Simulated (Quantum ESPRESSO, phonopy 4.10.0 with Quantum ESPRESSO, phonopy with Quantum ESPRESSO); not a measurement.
**WS2, 1 layer: zone-centre modes from displaced atoms**

Is this structure of WS2, 1 layer stable at the zone centre?

Method: DFT PBEsol+D3(BJ), plane waves, GBRV ultrasoft pseudopotentials (first level), in Quantum ESPRESSO 7.5.

## (1) The starting structure

The cell holds 3 atoms: 1 W and 2 S. Its edges and angles: a = 3.155 Å, b = 3.155 Å, c = 18.140 Å, α = 90.0°, β = 90.0°, γ = 120.0°. Vacuum lies along c.

Structure file:

```
W S
1.0
     1.57750   -2.73231    0.00000
     1.57750    2.73231    0.00000
     0.00000    0.00000   18.14000
W S
1 2
Direct
  0.33333 0.66667 0.50000
  0.66667 0.33333 0.58655
  0.66667 0.33333 0.41345
```

## (2) The level's own cell, Quantum ESPRESSO PBEsol+D3(BJ)

A level has its own equilibrium cell, which is sought here; levels that aren't relaxed below take the first one's cell. Plane waves with GBRV ultrasoft potentials: the basis doesn't move with the atoms and converges with the cutoff.

Contents of relax.py:

```python
import os
import numpy as np
from ase.io import read, write
from ase.calculators.espresso import Espresso, EspressoProfile
from ase.constraints import FixSymmetry
from ase.optimize import BFGS
from ase.filters import FrechetCellFilter

def calculator(label):
    return Espresso(profile=EspressoProfile(command='mpirun -n 8 pw.x -nk 8', pseudo_dir=os.path.abspath('pseudo')), directory=label,
                    pseudopotentials={'W': 'W.upf', 'S': 'S.upf'}, kpts=(9, 9, 1),
                    input_data=dict(ecutwfc=54.0, ecutrho=324.0, occupations='smearing', smearing='gaussian', degauss=0.002, conv_thr=1e-10,
                                    mixing_beta=0.7, electron_maxstep=200, tprnfor=True, tstress=True, vdw_corr='dft-d3', dftd3_version=4))

atoms = read('POSCAR')
atoms.set_constraint(FixSymmetry(atoms, symprec=1e-3))
atoms.calc = calculator('relax')
opt = BFGS(FrechetCellFilter(atoms, mask=[1, 1, 0, 0, 0, 1]), trajectory='relax.traj')
if not opt.run(fmax=0.002, steps=80):
    raise RuntimeError('relaxation not converged')
print('cell', atoms.cell.cellpar().round(4), 'volume per atom', round(atoms.get_volume() / len(atoms), 4))
```

Contents of POSCAR:

```
W  S 
 1.0000000000000000
     1.5774999999999999   -2.7323101489399035    0.0000000000000000
     1.5774999999999999    2.7323101489399035    0.0000000000000000
     0.0000000000000000    0.0000000000000000   18.1400000000000006
 W   S  
   1   2
Direct
  0.3333333333333333  0.6666666666666666  0.5000000000000000
  0.6666666666666666  0.3333333333333334  0.5865490628445424
  0.6666666666666666  0.3333333333333334  0.4134509371554576
```

Started as:

```
$ python relax.py
```

The program printed:

```text
[clock times left out]
Step          Energy          fmax
BFGS:    0    -2820.712875        0.375166
BFGS:    1    -2820.716896        0.283506
BFGS:    2    -2820.721415        0.124961
BFGS:    3    -2820.721879        0.111762
BFGS:    4    -2820.722897        0.008095
BFGS:    5    -2820.722903        0.000751
cell [  3.1251   3.1251  18.14    90.      90.     120.    ] volume per atom 51.1409
```

Elapsed: 2.7 min, on 8 MPI ranks of Arm Neoverse N1, shared host.

Step by step:

```
step  energy less that of the first step (eV)  largest force (eV/Å)  volume (Å³)
   1                                   0.0000                0.1591       156.37
   2                                  -0.0040                0.0714       155.82
   3                                  -0.0085                0.1250       154.30
   4                                  -0.0090                0.1118       154.09
   5                                  -0.0100                0.0081       153.40
   6                                  -0.0100                0.0007       153.42
```

```
cell as run  before  after  change
      a (Å)   3.155  3.125  -0.9 %
      b (Å)   3.155  3.125  -0.9 %
```

Final coordinates:

```xyz
3
Lattice="1.5625 -2.7064 0.0000 1.5625 2.7064 0.0000 0.0000 0.0000 18.1400" Properties=species:S:1:pos:R:3
W     1.5625    0.9021    9.0700
S     1.5625   -0.9021   10.6432
S     1.5625   -0.9021    7.4968
```

Worked out from the results:

- area per atom: 2.819 Å²

The cutoff is raised for this step, since the stress converges more slowly than the forces and a low one would shrink the cell.

## (3) Displaced cells, Quantum ESPRESSO PBEsol+D3(BJ) (own cell)

At the zone centre all cells move alike, so single atoms of the unit cell are moved, by 0.02 Å along the few directions that symmetry leaves unlike.

Contents of forces.py:

```python
import os
import numpy as np
from ase.io import read, write
from ase.calculators.espresso import Espresso, EspressoProfile
from glob import glob

def calculator(label):
    return Espresso(profile=EspressoProfile(command='mpirun -n 8 pw.x -nk 8', pseudo_dir=os.path.abspath('pseudo')), directory=label,
                    pseudopotentials={'W': 'W.upf', 'S': 'S.upf'}, kpts=(9, 9, 1),
                    input_data=dict(ecutwfc=40.0, ecutrho=240.0, occupations='smearing', smearing='gaussian', degauss=0.002, conv_thr=1e-10,
                                    mixing_beta=0.7, electron_maxstep=200, tprnfor=True, tstress=False, vdw_corr='dft-d3', dftd3_version=4))

forces = []
for name in sorted(glob('POSCAR-*')):
    atoms = read(name, format='vasp')
    atoms.calc = calculator(name.replace('POSCAR', 'disp'))
    forces.append(atoms.get_forces())
    print(name, 'energy', round(atoms.get_potential_energy(), 6), 'eV  largest force', round(float(abs(forces[-1]).max()), 5), 'eV/A', flush=True)
np.save('forces.npy', np.array(forces))
```

Contents of POSCAR:

```
W  S 
 1.0000000000000000
     1.5625394991821051   -2.7063978014166343    0.0000000000000000
     1.5625394991821056    2.7063978014166348    0.0000000000000000
     0.0000000000000000    0.0000000000000000   18.1400000000000006
 W   S  
   1   2
Direct
  0.3333333333333333  0.6666666666666666  0.5000000000000000
  0.6666666666666666  0.3333333333333333  0.5867238000000000
  0.6666666666666666  0.3333333333333333  0.4132762000000000
```

Contents of displace.py:

```python
import phonopy
from phonopy.interface.calculator import read_crystal_structure, write_supercells_with_displacements

cell, info = read_crystal_structure('POSCAR', interface_mode='vasp')
ph = phonopy.Phonopy(cell, supercell_matrix=[1, 1, 1], primitive_matrix='P')
ph.generate_displacements(distance=0.02, is_diagonal=False)
write_supercells_with_displacements('vasp', ph.supercell, ph.supercells_with_displacements)
ph.save('phonopy_disp.yaml')
print(len(ph.supercells_with_displacements), 'displaced supercells of', len(ph.supercell), 'atoms')
```

Started as:

```
$ python displace.py
$ python forces.py
```

The program printed:

```text
POSCAR-001 energy -2820.64232 eV  largest force 0.39238 eV/A
POSCAR-002 energy -2820.639974 eV  largest force 0.68627 eV/A
POSCAR-003 energy -2820.644659 eV  largest force 0.19452 eV/A
POSCAR-004 energy -2820.643182 eV  largest force 0.3666 eV/A
POSCAR-005 energy -2820.642926 eV  largest force 0.39072 eV/A
```

Wall time 84 s (8 MPI ranks).

The largest force components lie between 0.19 and 0.69 eV/Å. The forces are taken at 40 Ry, well under the cutoff of the relaxation, so they carry a larger basis error.

## (4) From forces to phonons, Quantum ESPRESSO PBEsol+D3(BJ) (own cell)

Forces over shifts give the constants, symmetry fills in the rest, and the drift of the forces is removed so that the acoustic modes vanish at Γ.

Contents of phonons.py:

```python
import numpy as np
import phonopy

ph = phonopy.load('phonopy_disp.yaml', produce_fc=False, is_nac=False)
f = np.load('forces.npy')
ph.forces = f - f.mean(axis=1, keepdims=True)
ph.produce_force_constants()
ph.symmetrize_force_constants()
ph.run_qpoints([[0, 0, 0]])
print('THz', np.round(ph.qpoints.frequencies[0], 3))
ph.set_irreps([0, 0, 0], degeneracy_tolerance=0.05)
ph.show_irreps()
```

Started as:

```
$ python phonons.py
```

The program printed:

```text
THz [ 0.     0.     0.     8.94   8.94  10.776 10.776 12.566 13.28 ]

-------------------------------
  Irreducible representations
-------------------------------
q-point: [0. 0. 0.]
Point group: -6m2
Point group at q-point: -6m2

Original rotation matrices:

     1         2         3         4         5         6
 --------  --------  --------  --------  --------  --------
  1  0  0  -1  1  0   0 -1  0   1  0  0  -1  1  0   0 -1  0
  0  1  0  -1  0  0   1 -1  0   0  1  0  -1  0  0   1 -1  0
  0  0  1   0  0 -1   0  0  1   0  0 -1   0  0  1   0  0 -1

     7         8         9        10        11        12
 --------  --------  --------  --------  --------  --------
  0 -1  0   1  0  0  -1  1  0   0 -1  0   1  0  0  -1  1  0
 -1  0  0   1 -1  0   0  1  0  -1  0  0   1 -1  0   0  1  0
  0  0 -1   0  0  1   0  0 -1   0  0  1   0  0 -1   0  0  1

Transformation matrix:

 1.000  0.000  0.000
 0.000  1.000  0.000
 0.000  0.000  1.000

Rotation matrices after transformation matrix:

     E        S3        C3        sgh       C3        S3
 --------  --------  --------  --------  --------  --------
  1  0  0  -1  1  0   0 -1  0   1  0  0  -1  1  0   0 -1  0
  0  1  0  -1  0  0   1 -1  0   0  1  0  -1  0  0   1 -1  0
  0  0  1   0  0 -1   0  0  1   0  0 -1   0  0  1   0  0 -1

    C'2       sgv       C'2       sgv       C'2       sgv
 --------  --------  --------  --------  --------  --------
  0 -1  0   1  0  0  -1  1  0   0 -1  0   1  0  0  -1  1  0
 -1  0  0   1 -1  0   0  1  0  -1  0  0   1 -1  0   0  1  0
  0  0 -1   0  0  1   0  0 -1   0  0  1   0  0 -1   0  0  1

Character table:

  1 (  -0.000): Not found. Try adjusting tolerance value in IRREPS.
    ( 3,   0.0) ( 2, 180.0) ( 0,   0.0) ( 1,   0.0) ( 0,   0.0) ( 2, 180.0)
    ( 1, 180.0) ( 1,   0.0) ( 1, 180.0) ( 1,   0.0) ( 1, 180.0) ( 1,   0.0)

  4 (   8.940): E''
    ( 2,   0.0) ( 1,   0.0) ( 1, 180.0) ( 2, 180.0) ( 1, 180.0) ( 1,   0.0)
    ( 0,   0.0) ( 0,   0.0) ( 0,   0.0) ( 0,   0.0) ( 0,   0.0) ( 0,   0.0)

  6 (  10.776): E'
    ( 2,   0.0) ( 1, 180.0) ( 1, 180.0) ( 2,   0.0) ( 1, 180.0) ( 1, 180.0)
    ( 0,   0.0) ( 0,   0.0) ( 0,   0.0) ( 0,   0.0) ( 0,   0.0) ( 0,   0.0)

  8 (  12.566): A1'
    ( 1,   0.0) ( 1,   0.0) ( 1,   0.0) ( 1,   0.0) ( 1,   0.0) ( 1,   0.0)
    ( 1,   0.0) ( 1,   0.0) ( 1,   0.0) ( 1,   0.0) ( 1,   0.0) ( 1,   0.0)

  9 (  13.280): A2''
    ( 1,   0.0) ( 1, 180.0) ( 1,   0.0) ( 1, 180.0) ( 1,   0.0) ( 1, 180.0)
    ( 1, 180.0) ( 1,   0.0) ( 1, 180.0) ( 1,   0.0) ( 1, 180.0) ( 1,   0.0)
```

Numbers from this step:

* highest optical zone-centre mode (no LO-TO term): 443.0 cm⁻¹
* lowest optical zone-centre mode: 298.2 cm⁻¹

No LO-TO term; unit eigenvectors of the mass-weighted matrix. Modes at Γ, with each element's share of the kinetic energy:

```
mode  frequency (cm⁻¹)  W %  S %
   1               0.0   74   26
   2               0.0   74   26
   3               0.0   74   26
   4             298.2    0  100
   5             298.2    0  100
   6             359.4   26   74
   7             359.4   26   74
   8             419.1    0  100
   9             443.0   26   74
```

Displacements in mode 5 (298.2 cm⁻¹), the largest set to 1:
```
W1   0.00  0.00  0.00
S2   1.00 -0.43  0.00
S3  -1.00  0.43  0.00
```

Displacements in mode 8 (419.1 cm⁻¹), the largest set to 1:
```
W1   0.00  0.00  0.00
S2   0.00  0.00  1.00
S3   0.00  0.00 -1.00
```

The lowest optical mode at Γ lies at 298 cm⁻¹.

## (5) The level's own cell, Quantum ESPRESSO PBEsol+D2

A level has its own equilibrium cell, which is sought here; levels that aren't relaxed below take the first one's cell. Plane waves with GBRV ultrasoft potentials: the basis doesn't move with the atoms and converges with the cutoff.

The potential files stay those of the level before.

This step: DFT PBEsol+D2, plane waves, GBRV ultrasoft pseudopotentials (Quantum ESPRESSO 7.5).

Changes to relax.py since step 2:

```diff
@@ -12,3 +12,3 @@
                     input_data=dict(ecutwfc=54.0, ecutrho=324.0, occupations='smearing', smearing='gaussian', degauss=0.002, conv_thr=1e-10,
-                                    mixing_beta=0.7, electron_maxstep=200, tprnfor=True, tstress=True, vdw_corr='dft-d3', dftd3_version=4))
+                                    mixing_beta=0.7, electron_maxstep=200, tprnfor=True, tstress=True, vdw_corr='grimme-d2'))
```

POSCAR is that of step 3.

Started as:

```
$ python relax.py
```

The program printed:

```text
[clock times left out]
Step          Energy          fmax
BFGS:    0    -2820.837027        0.144482
BFGS:    1    -2820.837610        0.120701
BFGS:    2    -2820.839385        0.061424
BFGS:    3    -2820.839502        0.044794
BFGS:    4    -2820.839609        0.003275
BFGS:    5    -2820.839609        0.000475
cell [  3.1416   3.1416  18.14    90.      90.     120.    ] volume per atom 51.6841
```

The job ended after 2.7 min (8 MPI ranks; 21 min of CPU time).

Relaxation path:

```
step  energy less that of the first step (eV)  largest force (eV/Å)  volume (Å³)
   1                                   0.0000                0.0246       153.42
   2                                  -0.0006                0.0337       153.63
   3                                  -0.0024                0.0614       154.89
   4                                  -0.0025                0.0448       154.99
   5                                  -0.0026                0.0029       155.07
   6                                  -0.0026                0.0001       155.05
```

```
cell as run  before  after  change
      a (Å)   3.125  3.142  +0.5 %
      b (Å)   3.125  3.142  +0.5 %
```

The relaxed structure:

```
W S
1.0
     1.57081   -2.72073    0.00000
     1.57081    2.72073    0.00000
     0.00000    0.00000   18.14000
W S
1 2
Direct
  0.33333 0.66667 0.50000
  0.66667 0.33333 0.58632
  0.66667 0.33333 0.41368
```

Numbers from this step:

- area per atom: 2.849 Å²

The cutoff is raised for this step, since the stress converges more slowly than the forces and a low one would shrink the cell.

## (6) Forces on displaced atoms, Quantum ESPRESSO PBEsol+D2 (own cell)

Changes to forces.py since step 3:

```diff
@@ -10,3 +10,3 @@
                     input_data=dict(ecutwfc=40.0, ecutrho=240.0, occupations='smearing', smearing='gaussian', degauss=0.002, conv_thr=1e-10,
-                                    mixing_beta=0.7, electron_maxstep=200, tprnfor=True, tstress=False, vdw_corr='dft-d3', dftd3_version=4))
+                                    mixing_beta=0.7, electron_maxstep=200, tprnfor=True, tstress=False, vdw_corr='grimme-d2'))
```

Contents of POSCAR:

```
W  S 
 1.0000000000000000
     1.5708147087537665   -2.7207308848380323    0.0000000000000000
     1.5708147087537663    2.7207308848380323    0.0000000000000000
     0.0000000000000000    0.0000000000000000   18.1400000000000006
 W   S  
   1   2
Direct
  0.3333333333333333  0.6666666666666666  0.5000000000000000
  0.6666666666666667  0.3333333333333333  0.5863233000000000
  0.6666666666666667  0.3333333333333333  0.4136767000000000
```

displace.py is that of step 3.

Started as:

```
$ python displace.py
$ python forces.py
```

The program printed:

```text
POSCAR-001 energy -2820.758759 eV  largest force 0.38726 eV/A
POSCAR-002 energy -2820.756414 eV  largest force 0.68007 eV/A
POSCAR-003 energy -2820.761071 eV  largest force 0.19199 eV/A
POSCAR-004 energy -2820.759569 eV  largest force 0.36471 eV/A
POSCAR-005 energy -2820.759364 eV  largest force 0.38605 eV/A
```

The job ended after 97 s (8 MPI ranks).

The largest force components lie between 0.19 and 0.68 eV/Å. The forces are taken at 40 Ry, well under the cutoff of the relaxation, so they carry a larger basis error.

(Part 1 of 2 ends here.)

[Host names and launcher messages were left out of these logs when they were recorded.]

[Logs are printed without paths, hosts, clocks, repeated set-up lines and the standing remarks that a program may print on its own settings, such as how far it seeks lower states.]

[Hosts, paths, dates, database ids (printed as entryN), source tags and the programs' standing remarks are cut or masked in the printed files.]
